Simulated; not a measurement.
# How the conductance of NbC/ScN/NbC changes with thickness, part 2 of 6

Wanted: T(E), the conductance and its decay constant for NbC/ScN/NbC. Both electrodes are NbC rock salt(111); the barrier is ScN rock salt(111) (N and N faces). In the first transport cell, after relaxation, the nearest pair of electrode and barrier is C–N at 2.31 Å, at a slant, at the lower face and C–N at 2.31 Å, at a slant, at the upper one. PBE all but closes the gap of ScN, so the layer may be no tunnel barrier here. All share a net of side 3.182 Å, which strains the lower electrode by +0.0 % and the barrier by -0.4 %, against typed lattice constants near PBE's. The first steps treat the bulk electrodes alone.

PBE DFT, plane waves, PAW files (the session's first sound run).

So far: Set-up; Layer spacing of the electrode.

## Step 3: Relaxing the interfaces

System of this step: NbC/ScN/NbC. The cell holds 15 atoms: 4 Nb, 4 C, 4 N and 3 Sc. Its edges and angles: a = 3.182 Å, b = 3.182 Å, c = 33.847 Å, α = 90.0°, β = 90.0°, γ = 120.0°. Vacuum lies along c.

Tunnelling depends exponentially on distance, so the interfaces are relaxed first. A short slab in vacuum serves: only the barrier and the layers next to it are taken over, and later cells can add or drop layers in the barrier's middle. The dipole correction removes the field that unlike faces would set up across the vacuum.

File input.yaml:

```yaml
crystal:
  lattice:
    - [3.182, 0.0, 0.0]
    - [-1.591, 2.7556928348, 0.0]
    - [0.0, 0.0, 33.8472801771]
  atoms:
    - { symbol: Nb, position: [0.33333333, 0.66666667, 0.2363557709] }
    - { symbol: C, position: [0.66666667, 0.33333333, 0.2747350005] }
    - { symbol: Nb, position: [0.0, 0.0, 0.3131142301] }
    - { symbol: C, position: [0.33333333, 0.66666667, 0.3514934597] }
    - { symbol: "N", position: [0.66666667, 0.33333333, 0.3839923782] }
    - { symbol: Sc, position: [0.0, 0.0, 0.4226615855] }
    - { symbol: "N", position: [0.33333333, 0.66666667, 0.4613307927] }
    - { symbol: Sc, position: [0.66666667, 0.33333333, 0.5] }
    - { symbol: "N", position: [0.0, 0.0, 0.5386692073] }
    - { symbol: Sc, position: [0.33333333, 0.66666667, 0.5773384145] }
    - { symbol: "N", position: [0.66666667, 0.33333333, 0.6160076218] }
    - { symbol: C, position: [0.0, 0.0, 0.6485065403] }
    - { symbol: Nb, position: [0.33333333, 0.66666667, 0.6868857699] }
    - { symbol: C, position: [0.66666667, 0.33333333, 0.7252649995] }
    - { symbol: Nb, position: [0.0, 0.0, 0.7636442291] }
kpoints:
  mp_grid: { grid: [8, 8, 1] }
scf:
  occupations: { method: fermi_dirac, width: 0.1 }
  max_iter: 150
hamiltonian:
  xc: pbe
efield:
  axis: 3
  dipole_correction: true
relax:
  f_tol: 0.04
  max_steps: 60
output:
  forces: true
```

Command:

```
dft run input.yaml --threads 4 --pin off --max-ram 12288MiB --backend cpu --events-out ev --progress --plain --runs-dir out
```

Numbers of over 12 decimals in the logs are rounded to 6 here.

Log:

```text
[...]
Crystal: 15 atoms, lattice volume = 296.794 Å³
Basis set: ecut = 420 eV, 5861 PW (Γ), exchange–correlation on 48×48×480 points (8 copies of the dense FFT grid, shifted against one another)
Bands: 76, of which v1, the nominal top of the filled ones, is band 61 counted from 1 (60 counted from 0)
Symmetry: 6 space group operations
k-points: 10 of 64 (time reversal used)
[...]
SCF iter   1: F=—  HF=-27156.529686 eV  |F-HF|=—  |Δ(HF+E_count)|=         —  Δρ=1.16e-2  dr2=6.61e0  ethr=1.77e-3  p=-0.000 e·Å  D=-1.00e-13 V/Å  ΔV_dip=0.00 eV  dr2_dipole=1.55e-7  V_vac-E_F(+/−)=4.51/4.51 eV  ⟨swp⟩=7.4  Hψ=3456  notcnv=0
efield: sawtooth ramp at fractional position 0.9500 (placed from the atoms, in the widest stretch of the axis that holds none; the zero of the levels goes with the place), width 0.1000; the density the first Hamiltonian is built on has a dipole p = -0.000 e·Å; the dipole correction subtracts the counter field D = -1.00e-13 V/Å, which shifts the + side's vacuum level by +0.00 eV against the − side's; the planar-averaged density in the ramp window peaks in size at 7.2e-5 e/Å³
[...]
SCF iter   2: F=—  HF=-27156.402465 eV  |F-HF|=—  |Δ(HF+E_count)|=   1.27e-1  Δρ=5.50e-3  dr2=1.13e0  ethr=1.77e-3  p=-0.000 e·Å  D=-7.30e-6 V/Å  ΔV_dip=0.00 eV  dr2_dipole=8.37e-8  V_vac-E_F(+/−)=4.52/4.52 eV  ⟨swp⟩=2.1  Hψ=981  notcnv=0  defer=1
[...]
SCF iter   7: F=-27156.380260 eV  HF=-27156.380266 eV  |F-HF|=6.24e-6  |Δ(HF+E_count)|=   1.60e-5  Δρ=4.52e-5  dr2=1.03e-5  ethr=3.31e-8  p=0.000 e·Å  D=7.74e-7 V/Å  ΔV_dip=-0.00 eV  dr2_dipole=5.01e-12  V_vac-E_F(+/−)=4.45/4.45 eV  ⟨swp⟩=4.0  Hψ=2855  notcnv=0
WARN: efield: at this solve's end the planar-averaged density reaches 1.14e-5 e/Å³ inside the ramp window [0.9205, 0.0795] (bound 1e-5 e/Å³); by the running means of the window's planes the mean density over a ramp is at most 1.07e-5 e/Å³, which is held to the bound (the quickstart, § The vacuum guard, A window that rings); the window's nearer edge stands 5.31 Å from this solve's nearest atom along the axis. Its work [...]
SCF 1 converged in 7 iterations: F = -27156.380260 eV  dr2 = 1.03e-5
[...]
relax step   1: F+E_penalty+E_count = -27156.38025968 eV  Δ(F+E_penalty+E_count) = +0.000e0 eV  max|allowed force component| = 2.502e0 eV/Å  Δτ_max = 0.0000 Å  (7 SCF iters, dr2 threshold 4.00e-5 eV, accepted)
[...]
SCF iter   1: F=—  HF=-27157.188268 eV  |F-HF|=—  |Δ(HF+E_count)|=         —  Δρ=1.65e-2  dr2=6.27e0  ethr=3.10e-3  p=0.000 e·Å  D=7.74e-7 V/Å  ΔV_dip=-0.00 eV  dr2_dipole=1.45e-8  V_vac-E_F(+/−)=4.63/4.63 eV  ⟨swp⟩=5.3  Hψ=1874  notcnv=0
efield: sawtooth ramp at fractional position 0.9500 (handed on by an earlier solve), width 0.1000; the density the first Hamiltonian is built on has a dipole p = 0.000 e·Å; the dipole correction subtracts the counter field D = 7.74e-7 V/Å, which shifts the + side's vacuum level by -0.00 eV against the − side's; the planar-averaged density in the ramp window peaks in size at 9.5e-6 e/Å³
[...]
SCF iter   2: F=—  HF=-27156.995842 eV  |F-HF|=—  |Δ(HF+E_count)|=   1.92e-1  Δρ=8.44e-3  dr2=3.62e-1  ethr=3.10e-3  p=-0.000 e·Å  D=-3.22e-7 V/Å  ΔV_dip=0.00 eV  dr2_dipole=1.08e-7  V_vac-E_F(+/−)=4.25/4.25 eV  ⟨swp⟩=2.0  Hψ=1254  notcnv=0  defer=1
[...]
SCF iter   7: F=-27156.947690 eV  HF=-27156.947691 eV  |F-HF|=7.07e-7  |Δ(HF+E_count)|=   2.34e-5  Δρ=3.57e-5  dr2=9.20e-6  ethr=8.26e-8  p=-0.000 e·Å  D=-1.92e-8 V/Å  ΔV_dip=0.00 eV  dr2_dipole=7.45e-12  V_vac-E_F(+/−)=4.31/4.31 eV  ⟨swp⟩=3.1  Hψ=3001  notcnv=0
SCF 2 converged in 7 iterations: F = -27156.947690 eV  dr2 = 9.20e-6
relax step   2: F+E_penalty+E_count = -27156.94769017 eV  Δ(F+E_penalty+E_count) = -5.674e-1 eV  max|allowed force component| = 1.546e0 eV/Å  Δτ_max = 0.1946 Å  (7 SCF iters, dr2 threshold 1.00e-4 eV, accepted)
SCF iter   1: F=—  HF=-27157.692120 eV  |F-HF|=—  |Δ(HF+E_count)|=         —  Δρ=2.86e-2  dr2=2.98e1  ethr=3.10e-3  p=-0.000 e·Å  D=-1.92e-8 V/Å  ΔV_dip=0.00 eV  dr2_dipole=8.52e-9  V_vac-E_F(+/−)=4.31/4.31 eV  ⟨swp⟩=5.7  Hψ=2240  notcnv=0
[...]
SCF iter   8: F=-27157.140670 eV  HF=-27157.140676 eV  |F-HF|=5.78e-6  |Δ(HF+E_count)|=   1.14e-5  Δρ=4.12e-5  dr2=1.03e-5  ethr=8.26e-8  p=-0.000 e·Å  D=-7.57e-8 V/Å  ΔV_dip=0.00 eV  dr2_dipole=6.56e-13  V_vac-E_F(+/−)=4.34/4.34 eV  ⟨swp⟩=3.0  Hψ=2736  notcnv=0
SCF 3 converged in 8 iterations: F = -27157.140670 eV  dr2 = 1.03e-5
relax step   3: F+E_penalty+E_count = -27157.14066978 eV  Δ(F+E_penalty+E_count) = -1.930e-1 eV  max|allowed force component| = 8.566e-1 eV/Å  Δτ_max = 0.1962 Å  (8 SCF iters, dr2 threshold 1.00e-4 eV, accepted)
[...]
relax step   4: F+E_penalty+E_count = -27157.26996402 eV  Δ(F+E_penalty+E_count) = -1.293e-1 eV  max|allowed force component| = 7.080e-1 eV/Å  Δτ_max = 0.1262 Å  (7 SCF iters, dr2 threshold 1.00e-4 eV, accepted)
[...]
relax step   5: F+E_penalty+E_count = -27157.30094891 eV  Δ(F+E_penalty+E_count) = -3.098e-2 eV  max|allowed force component| = 3.218e-1 eV/Å  Δτ_max = 0.0964 Å  (7 SCF iters, dr2 threshold 1.00e-4 eV, accepted)
[...]
relax step   6: F+E_penalty+E_count = -27157.32857420 eV  Δ(F+E_penalty+E_count) = -2.763e-2 eV  max|allowed force component| = 1.870e-1 eV/Å  Δτ_max = 0.0776 Å  (6 SCF iters, dr2 threshold 2.14e-5 eV, accepted)
[...]
relax step   7: F+E_penalty+E_count = -27157.33607043 eV  Δ(F+E_penalty+E_count) = -7.496e-3 eV  max|allowed force component| = 1.444e-2 eV/Å  Δτ_max = 0.0305 Å  (6 SCF iters, dr2 threshold 7.23e-6 eV, accepted)
[...]
SCF iter   4: F=-27157.336071 eV  HF=-27157.336071 eV  |F-HF|=2.19e-9  |Δ(HF+E_count)|=   7.05e-8  Δρ=1.68e-6  dr2=1.46e-8  ethr=8.26e-11  p=0.000 e·Å  D=3.25e-8 V/Å  ΔV_dip=-0.00 eV  dr2_dipole=2.62e-12  V_vac-E_F(+/−)=4.37/4.37 eV  ⟨swp⟩=4.2  Hψ=2212  notcnv=0
SCF 8 converged in 4 iterations: F = -27157.336071 eV  dr2 = 1.46e-8
relax step   8: F+E_penalty+E_count = -27157.33607124 eV  Δ(F+E_penalty+E_count) = -8.070e-7 eV  max|allowed force component| = 1.442e-2 eV/Å  Δτ_max = 0.0000 Å  (4 SCF iters, accepted)
SCF converged after 4 iterations
Free energy (F): -27157.336071 eV
[...]
Internal energy: -27157.038267 eV  (E = F + TS)
E sigma→0 (E₀):  -27157.187169 eV
Entropy (-TS):   -0.297804 eV (-19.854 meV/atom)
Fermi energy:    6.790882 eV
Dipole field:    D = 0.000002 V/Å  (p = 0.000003 e·Å, saw-weighted, corrected)
Work function:   Φ+ = 4.3707 eV   Φ− = 4.3707 eV
Levels:          The Fermi level and band energies are counted from a zero that moves with the ramp; work functions are not
[...]
--- Forces (eV/Å), atoms counted from 1 ---
  atom   1  Nb     0.00000000    -0.00000000     0.01441514
  atom   2  C      0.00000000     0.00000000     0.00338009
  atom   3  Nb     0.00000000    -0.00000000    -0.01344353
  atom   4  C     -0.00000000     0.00000000     0.00093979
  atom   5  N      0.00000000    -0.00000000    -0.00378216
  atom   6  Sc     0.00000000     0.00000000     0.00913139
  atom   7  N     -0.00000000    -0.00000000    -0.00429497
  atom   8  Sc     0.00000000     0.00000000     0.00000246
  atom   9  N      0.00000000     0.00000000     0.00429185
  atom  10  Sc     0.00000000    -0.00000000    -0.00913330
  atom  11  N     -0.00000000     0.00000000     0.00378352
  atom  12  C     -0.00000000     0.00000000    -0.00093992
  atom  13  Nb     0.00000000     0.00000000     0.01344261
  atom  14  C      0.00000000    -0.00000000    -0.00337982
  atom  15  Nb     0.00000000     0.00000000    -0.01441363
  max |Σ_I F_I| component: 4.79e-7 eV/Å
--- Relaxed structure (8 steps of the walk, 8 accepted, 0 SCFs on fresh bases) ---
  F+E_penalty+E_count = -27157.33607124 eV   max|allowed force component| = 1.442e-2 eV/Å
  atoms:
    - { symbol: Nb, position: [0.333333, 0.666667, 0.243891] }
    - { symbol: C, position: [0.666667, 0.333333, 0.274647] }
    - { symbol: Nb, position: [0, 0, 0.316815] }
    - { symbol: C, position: [0.333333, 0.666667, 0.348609] }
    - { symbol: N, position: [0.666667, 0.333333, 0.390115] }
    - { symbol: Sc, position: [0, 0, 0.422217] }
    - { symbol: N, position: [0.333333, 0.666667, 0.461971] }
    - { symbol: Sc, position: [0.666667, 0.333333, 0.500000] }
    - { symbol: N, position: [0, 0, 0.538029] }
    - { symbol: Sc, position: [0.333333, 0.666667, 0.577783] }
    - { symbol: N, position: [0.666667, 0.333333, 0.609885] }
    - { symbol: C, position: [0, 0, 0.651391] }
    - { symbol: Nb, position: [0.333333, 0.666667, 0.683185] }
    - { symbol: C, position: [0.666667, 0.333333, 0.725353] }
    - { symbol: Nb, position: [0, 0, 0.756109] }
```

Elapsed: 38 s, on 4 threads of Arm Neoverse V1, shared host; peak memory 0.89 GiB.

This run has no spin polarisation although its electron count is odd.

Step by step:

| step | energy less that of the first step (eV) | largest force component (eV/Å) |
| --- | --- | --- |
| 1 | 0.0000 | 2.5022 |
| 2 | -0.5674 | 1.5461 |
| 3 | -0.7604 | 0.8566 |
| 4 | -0.8897 | 0.7080 |
| 5 | -0.9207 | 0.3218 |
| 6 | -0.9483 | 0.1870 |
| 7 | -0.9558 | 0.0144 |
| 8 | -0.9558 | 0.0144 |

The run keeps the 6 symmetry operations that it works with, so distortions that break them were not tested.

The atoms that moved most (Å):

| atom | dx | dy | dz | length |
| --- | --- | --- | --- | --- |
| Nb15 | 0.000 | 0.000 | -0.255 | 0.255 |
| Nb1 | 0.000 | 0.000 | 0.255 | 0.255 |
| N5 | 0.000 | 0.000 | 0.207 | 0.207 |
| N11 | 0.000 | 0.000 | -0.207 | 0.207 |
| Nb13 | 0.000 | 0.000 | -0.125 | 0.125 |
| Nb3 | 0.000 | 0.000 | 0.125 | 0.125 |
| C4 | 0.000 | 0.000 | -0.098 | 0.098 |
| C12 | 0.000 | 0.000 | 0.098 | 0.098 |

Final coordinates:

```cif
data_structure
_symmetry_space_group_name_H-M 'P 1'
_symmetry_Int_Tables_number 1
_cell_length_a 3.1820
_cell_length_b 3.1820
_cell_length_c 33.8473
_cell_angle_alpha 90.000
_cell_angle_beta 90.000
_cell_angle_gamma 120.000
_cell_volume 296.79
loop_
_atom_site_label
_atom_site_type_symbol
_atom_site_fract_x
_atom_site_fract_y
_atom_site_fract_z
_atom_site_occupancy
Nb1 Nb 0.33333 0.66667 0.24389 1
C2 C 0.66667 0.33333 0.27465 1
Nb3 Nb 0.00000 0.00000 0.31681 1
C4 C 0.33333 0.66667 0.34861 1
N5 N 0.66667 0.33333 0.39012 1
Sc6 Sc 0.00000 0.00000 0.42222 1
N7 N 0.33333 0.66667 0.46197 1
Sc8 Sc 0.66667 0.33333 0.50000 1
N9 N 0.00000 0.00000 0.53803 1
Sc10 Sc 0.33333 0.66667 0.57778 1
N11 N 0.66667 0.33333 0.60988 1
C12 C 0.00000 0.00000 0.65139 1
Nb13 Nb 0.33333 0.66667 0.68319 1
C14 C 0.66667 0.33333 0.72535 1
Nb15 Nb 0.00000 0.00000 0.75611 1
```

This step gave:

* free energy: -27157.3361 eV
* Fermi energy: 6.791 eV

The largest force component on a free atom ends at 0.014 eV/Å. At one or more of this run's solves the program warned of density in the dipole ramp over its bound, where dipole, forces and levels can be off.

[end of part 2 of 6]

[Logs are printed without paths, hosts, clocks, repeated set-up lines and the standing remarks that a program may print on its own settings, such as how far it seeks lower states.]

[Hosts, paths, dates, database ids (printed as entryN), source tags and the programs' standing remarks are cut or masked in the printed files.]
